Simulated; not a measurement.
# SiPb (model cell, started as NiAs type): phonon inputs changed, part 2 of 2

Wanted: the effect of changed and faulty phonon settings on SiPb (model cell, started as NiAs type).

DFT PBEsol, scalar-relativistic, plane waves, PAW.

So far. Step 2 (Zone-centre response): Before it was imposed, the acoustic sum rule was missed by 4.2e-5 eV/Å². Small misses are needed for a sound result but don't prove that mesh and cutoff are converged. The lowest optical mode is real, 54.3 cm⁻¹. Step 3 (The dispersion): Symmetry leaves 2 wavevectors to solve. The lowest mode among them, the acoustic zeros apart, lies at q = (0, -0.5, 0) and is real, 17.9 cm⁻¹.

The structure was built from a prototype and need not be the compound's stable phase.

**5. Test: Fermi-Dirac smearing 0.25 eV**

The change under test: Fermi-Dirac smearing 0.25 eV. Smearing changes how the states near the Fermi level or the gap screen a displacement.

The input, input.yaml:

```yaml
crystal:
  lattice:
    - [3.8849729732, 0.0, 0.0]
    - [-1.9424864866, 3.3644852878, 0.0]
    - [0.0, 0.0, 7.425418006]
  atoms:
    - { symbol: Pb, position: [0.0, 0.0, 0.0] }
    - { symbol: Pb, position: [0.0, 0.0, 0.5] }
    - { symbol: Si, position: [0.3333333333, 0.6666666667, 0.25] }
    - { symbol: Si, position: [0.6666666667, 0.3333333333, 0.75] }
kpoints:
  mp_grid: { grid: [12, 12, 6] }
hamiltonian:
  xc: pbesol
scf:
  occupations: { method: fermi_dirac, width: 0.25 }
output:
  eigenvalues: true
phonons:
  method: dfpt
  qmesh: [2, 2, 1]
  temperatures: { t_max: 1000, t_step: 50 }
  qpath:
    path:
      - [[0.0, 0.0, 0.0], [0.5, 0.0, 0.0], [0.33333333, 0.33333333, 0.0], [0.0, 0.0, 0.0], [0.0, 0.0, 0.5], [0.5, 0.0, 0.5], [0.33333333, 0.33333333, 0.5], [0.0, 0.0, 0.5]]
      - [[0.5, 0.0, 0.5], [0.5, 0.0, 0.0]]
      - [[0.33333333, 0.33333333, 0.5], [0.33333333, 0.33333333, 0.0]]
    npoints: 10
```

Started as:

```console
$ dft run input.yaml --threads 4 --pin off --max-ram 7168MiB --backend cpu --events-out ev --progress --plain --runs-dir out
```

Numbers of over 12 decimals in the logs are rounded to 6 here.

What it wrote:

```text
band count auto-derived: 24 (N_el = 36.0; filled up to band 18; 22 by the electrons, moments and atoms)
Engine: dft, aarch64-unknown-linux-gnu
Pseudopotentials: kind: paw
Pseudopotential: Pb, paw, valence charge 14, recommended cutoff 420 eV (normal), Pb.paw
Pseudopotential: Si, paw, valence charge 4, recommended cutoff 420 eV (normal), Si.paw
Functional definition: PBEsol
  exchange = pbesol_x
  correlation = pbesol_c
Crystal: 4 atoms, lattice volume = 97.057 Å³
Basis set: ecut = 420 eV, 1897 PW (Γ), exchange–correlation on 54×54×100 points (8 copies of the dense FFT grid, shifted against one another)
Bands: 24, of which v1, the nominal top of the filled ones, is band 18 counted from 1 (17 counted from 0)
Symmetry: 24 space group operations
k-points: 76 of 864
Non-local potential: Pb, projectors of the file, l = 0: 2, l = 1: 2, l = 2: 2, l = 3: 2
Non-local potential: Si, projectors of the file, l = 0: 2, l = 1: 2, l = 2: 2
PAW form: soft (Blöchl's): semilocal exchange-correlation on the pseudo side does not see the compensation charge
PAW frozen core: Pb, regenerated for the run's functional, and the local potential with it (the file was generated under x = pbe(κ = 0.804, μ = 0.219515), c = pbe(β = 0.066725))
PAW frozen core: Si, regenerated for the run's functional, and the local potential with it (the file was generated under x = pbe(κ = 0.804, μ = 0.219515), c = pbe(β = 0.066725))
PAW one-centre angular grid: Pb, 590 points (default); XC on 64 Gauss nodes
PAW one-centre angular grid: Si, 110 points (default); XC on 64 Gauss nodes
Initial density: superposition of atomic densities (neutral atoms: chi_scale 0, normalization atom), corrected by the library's trained network
Initial wavefunctions: pseudopotential atomic-orbital guess
Functional: x = pbesol(κ = 0.804, μ = 0.123457), c = pbesol(β = 0.046)
SCF iter   1: F=—  HF=-24750.950931 eV  |F-HF|=—  |Δ(HF+E_count)|=         —  Δρ=2.53e-3  dr2=9.22e-3  ethr=1.77e-3  ⟨swp⟩=6.3  Hψ=9097  notcnv=0
preconditioner: auto → Kerker (q_TF=auto, 2.313 Å⁻¹)  [metal: Δε(μ)=0.032 eV  Ē_g=14.378 eV  σ=0.250 eV  W_gap=0.03  n_scr=22 (ndim 8)  ℏωp=22.6 eV  f_vac=0.000  D(μ)=2.09/eV (n_scr^D=10)]
SCF iter   2: F=—  HF=-24750.946504 eV  |F-HF|=—  |Δ(HF+E_count)|=   4.43e-3  Δρ=1.63e-3  dr2=3.76e-3  ethr=2.56e-5  ⟨swp⟩=2.2  Hψ=3611  notcnv=0
SCF iter   3: F=—  HF=-24750.945509 eV  |F-HF|=—  |Δ(HF+E_count)|=   9.95e-4  Δρ=6.74e-4  dr2=2.95e-4  ethr=1.04e-5  ⟨swp⟩=2.0  Hψ=3195  notcnv=0
SCF iter   4: F=—  HF=-24750.945437 eV  |F-HF|=—  |Δ(HF+E_count)|=   7.23e-5  Δρ=3.58e-4  dr2=8.98e-5  ethr=8.21e-7  ⟨swp⟩=2.1  Hψ=3032  notcnv=0
SCF iter   5: F=—  HF=-24750.945418 eV  |F-HF|=—  |Δ(HF+E_count)|=   1.93e-5  Δρ=1.16e-4  dr2=1.12e-5  ethr=2.50e-7  ⟨swp⟩=2.0  Hψ=3062  notcnv=0
SCF iter   6: F=—  HF=-24750.945419 eV  |F-HF|=—  |Δ(HF+E_count)|=   1.69e-6  Δρ=4.68e-5  dr2=1.86e-6  ethr=3.10e-8  ⟨swp⟩=2.8  Hψ=3294  notcnv=0
SCF iter   7: F=—  HF=-24750.945420 eV  |F-HF|=—  |Δ(HF+E_count)|=   1.02e-6  Δρ=8.51e-6  dr2=6.15e-8  ethr=5.18e-9  ⟨swp⟩=2.0  Hψ=2837  notcnv=0
SCF iter   8: F=—  HF=-24750.945420 eV  |F-HF|=—  |Δ(HF+E_count)|=   2.05e-8  Δρ=6.93e-7  dr2=3.96e-10  ethr=1.71e-10  ⟨swp⟩=2.0  Hψ=3203  notcnv=0
SCF iter   9: F=—  HF=-24750.945420 eV  |F-HF|=—  |Δ(HF+E_count)|=  3.64e-11  Δρ=1.13e-7  dr2=2.36e-11  ethr=1.10e-12  ⟨swp⟩=2.2  Hψ=3320  notcnv=0
SCF iter  10: F=-24750.945420 eV  HF=-24750.945420 eV  |F-HF|=1.09e-11  |Δ(HF+E_count)|=  3.64e-12  Δρ=2.70e-8  dr2=1.18e-12  ethr=1.00e-12  ⟨swp⟩=6.3  Hψ=8123  notcnv=0
SCF 1 converged in 10 iterations: F = -24750.945420 eV  dr2 = 1.18e-12
[...]
phonons: the bands overlap, so this run is a metal and interpolates without the dipole-dipole term. If the crystal is really an insulator or semiconductor, its LO-TO splitting is missing
NSCF: frozen V_eff on 76 k-points
NSCF: frozen V_eff on 242 k-points
DFPT response loops at q = (0, 0, 0) (fractional): preconditioner auto → Kerker (q_TF=auto, 2.313 Å⁻¹) (partly filled bands, converged f_vac=0.000); β = 1.00, the filter's whole step (`scf.mixing.beta` (0.50) is not read by the response loops under this deck's `scf.mixing.preconditioner`; to damp them name `kerker` or `kerker_dos`, under which they read `scf.mixing.beta`, and type it under 1.00, their step now; both keys bind the ground state too); Broyden in place of MSR1
NSCF: frozen V_eff on 484 k-points
DFPT response loops at q = (0, -0.5, 0) (fractional): mixed as the last ones told, above
```

Elapsed: 68 s, on 4 threads of Arm Neoverse V1, shared host; peak memory 1.6 GiB.

The run was cut off at the time limit after its SCF cycle had converged; no result of it is taken.

The program's message: “Warning: RAYON”

**6. Test: Gaussian smearing 0.01 eV**

The change under test: Gaussian smearing 0.01 eV. Smearing changes how the states near the Fermi level or the gap screen a displacement.

input.yaml: that of step 5 with these lines changed.

```diff
@@ -15,3 +15,3 @@
 scf:
-  occupations: { method: fermi_dirac, width: 0.25 }
+  occupations: { method: gaussian, width: 0.01 }
 output:
```

What it wrote:

```text
Engine: dft, aarch64-unknown-linux-gnu
Pseudopotentials: kind: paw
Pseudopotential: Pb, paw, valence charge 14, recommended cutoff 420 eV (normal), Pb.paw
Pseudopotential: Si, paw, valence charge 4, recommended cutoff 420 eV (normal), Si.paw
Functional definition: PBEsol
  exchange = pbesol_x
  correlation = pbesol_c
Crystal: 4 atoms, lattice volume = 97.057 Å³
Basis set: ecut = 420 eV, 1897 PW (Γ), exchange–correlation on 54×54×100 points (8 copies of the dense FFT grid, shifted against one another)
Bands: 22, of which v1, the nominal top of the filled ones, is band 18 counted from 1 (17 counted from 0)
Symmetry: 24 space group operations
k-points: 76 of 864
Non-local potential: Pb, projectors of the file, l = 0: 2, l = 1: 2, l = 2: 2, l = 3: 2
Non-local potential: Si, projectors of the file, l = 0: 2, l = 1: 2, l = 2: 2
PAW form: soft (Blöchl's): semilocal exchange-correlation on the pseudo side does not see the compensation charge
PAW frozen core: Pb, regenerated for the run's functional, and the local potential with it (the file was generated under x = pbe(κ = 0.804, μ = 0.219515), c = pbe(β = 0.066725))
PAW frozen core: Si, regenerated for the run's functional, and the local potential with it (the file was generated under x = pbe(κ = 0.804, μ = 0.219515), c = pbe(β = 0.066725))
PAW one-centre angular grid: Pb, 590 points (default); XC on 64 Gauss nodes
PAW one-centre angular grid: Si, 110 points (default); XC on 64 Gauss nodes
Initial density: superposition of atomic densities (neutral atoms: chi_scale 0, normalization atom), corrected by the library's trained network
Initial wavefunctions: pseudopotential atomic-orbital guess
Functional: x = pbesol(κ = 0.804, μ = 0.123457), c = pbesol(β = 0.046)
SCF iter   1: F=—  HF=-24750.734482 eV  |F-HF|=—  |Δ(HF+E_count)|=         —  Δρ=2.73e-3  dr2=1.08e-2  ethr=1.77e-3  ⟨swp⟩=6.9  Hψ=8848  notcnv=0
preconditioner: auto → Resta (q_TF=auto, 2.313 Å⁻¹)  ε∞=3.8  [insulator: Δε(μ)=0.023 eV  Ē_g=13.511 eV  σ=0.010 eV  W_gap=0.86  n_scr=22 (ndim 8)  ℏωp=22.6 eV  f_vac=0.000  D(μ)=2.34/eV (n_scr^D=22)  ε∞_Penn≈3.8]
SCF iter   2: F=—  HF=-24750.729411 eV  |F-HF|=—  |Δ(HF+E_count)|=   5.07e-3  Δρ=1.41e-3  dr2=2.59e-3  ethr=3.00e-5  ⟨swp⟩=3.1  Hψ=3558  notcnv=0  defer=43
SCF iter   3: F=—  HF=-24750.728739 eV  |F-HF|=—  |Δ(HF+E_count)|=   6.72e-4  Δρ=3.97e-4  dr2=1.10e-4  ethr=7.21e-6  ⟨swp⟩=2.0  Hψ=3261  notcnv=0  defer=43
SCF iter   4: F=—  HF=-24750.728717 eV  |F-HF|=—  |Δ(HF+E_count)|=   2.18e-5  Δρ=1.85e-4  dr2=2.25e-5  ethr=3.06e-7  ⟨swp⟩=2.8  Hψ=3074  notcnv=0  defer=43
SCF iter   5: F=—  HF=-24750.728719 eV  |F-HF|=—  |Δ(HF+E_count)|=   2.09e-6  Δρ=6.01e-5  dr2=2.66e-6  ethr=6.26e-8  ⟨swp⟩=2.0  Hψ=2868  notcnv=0  defer=43
SCF iter   6: F=—  HF=-24750.728717 eV  |F-HF|=—  |Δ(HF+E_count)|=   2.74e-6  Δρ=1.77e-5  dr2=2.49e-7  ethr=7.38e-9  ⟨swp⟩=2.4  Hψ=2953  notcnv=0  defer=43
SCF iter   7: F=—  HF=-24750.728717 eV  |F-HF|=—  |Δ(HF+E_count)|=   7.51e-8  Δρ=1.63e-6  dr2=1.69e-9  ethr=6.90e-10  ⟨swp⟩=2.0  Hψ=2897  notcnv=0  defer=43
SCF iter   8: F=—  HF=-24750.728717 eV  |F-HF|=—  |Δ(HF+E_count)|=  2.15e-10  Δρ=1.70e-7  dr2=2.75e-11  ethr=4.69e-12  ⟨swp⟩=2.1  Hψ=2991  notcnv=0  defer=43
SCF iter   9: F=-24750.728717 eV  HF=-24750.728717 eV  |F-HF|=1.09e-11  |Δ(HF+E_count)|=  7.28e-12  Δρ=4.13e-8  dr2=1.39e-12  ethr=1.00e-12  ⟨swp⟩=7.5  Hψ=8226  notcnv=0
SCF 1 converged in 9 iterations: F = -24750.728717 eV  dr2 = 1.39e-12
[...]
phonons: the bands overlap, so this run is a metal and interpolates without the dipole-dipole term. If the crystal is really an insulator or semiconductor, its LO-TO splitting is missing
NSCF: frozen V_eff on 76 k-points
NSCF: frozen V_eff on 242 k-points
DFPT response loops at q = (0, 0, 0) (fractional): preconditioner auto → Kerker (q_TF=auto, 2.313 Å⁻¹) (partly filled bands, converged f_vac=0.000); β = 1.00, the filter's whole step (`scf.mixing.beta` (0.50) is not read by the response loops under this deck's `scf.mixing.preconditioner`; to damp them name `kerker` or `kerker_dos`, under which they read `scf.mixing.beta`, and type it under 1.00, their step now; both keys bind the ground state too); Broyden in place of MSR1
NSCF: frozen V_eff on 484 k-points
DFPT response loops at q = (0, -0.5, 0) (fractional): mixed as the last ones told, above
```

It took 68 s on 4 threads; peak memory 1.5 GiB.

The run was cut off at the time limit after its SCF cycle had converged; no result of it is taken.

The program's message: “Warning: RAYON”

**7. Summary of results**

```json
{
 "highest optical mode at the zone centre (no LO-TO term), base": "196 cm⁻¹",
 "lowest optical zone-centre mode, base": "54.3 cm⁻¹"
}
```

With finite displacements in a 5×5×5 supercell the run was refused at the start: a supercell that doesn't divide the k mesh. With Fermi-Dirac smearing 0.25 eV the run was stopped at its time limit after 68 s, which says nothing on the setting. With Gaussian smearing 0.01 eV the run was stopped at its time limit after 68 s, which says nothing on the setting. The q mesh is too sparse to interpolate, so only the solved wavevectors are given. With no gap, or one that is small against the smearing, the frequencies hang on the k mesh and the smearing, most of all near Kohn anomalies. Spin-orbit coupling is left out, which can matter for the heavy elements here. The starting cell was built on a prototype and not taken from a measurement, so the phase need not exist. These are harmonic frequencies at zero temperature: anharmonic shifts, linewidths and thermal expansion are left out.

[Logs are printed without paths, hosts, clocks, repeated set-up lines and the standing remarks that a program may print on its own settings, such as how far it seeks lower states.]

[Hosts, paths, dates, database ids (printed as entryN), source tags and the programs' standing remarks are cut or masked in the printed files.]
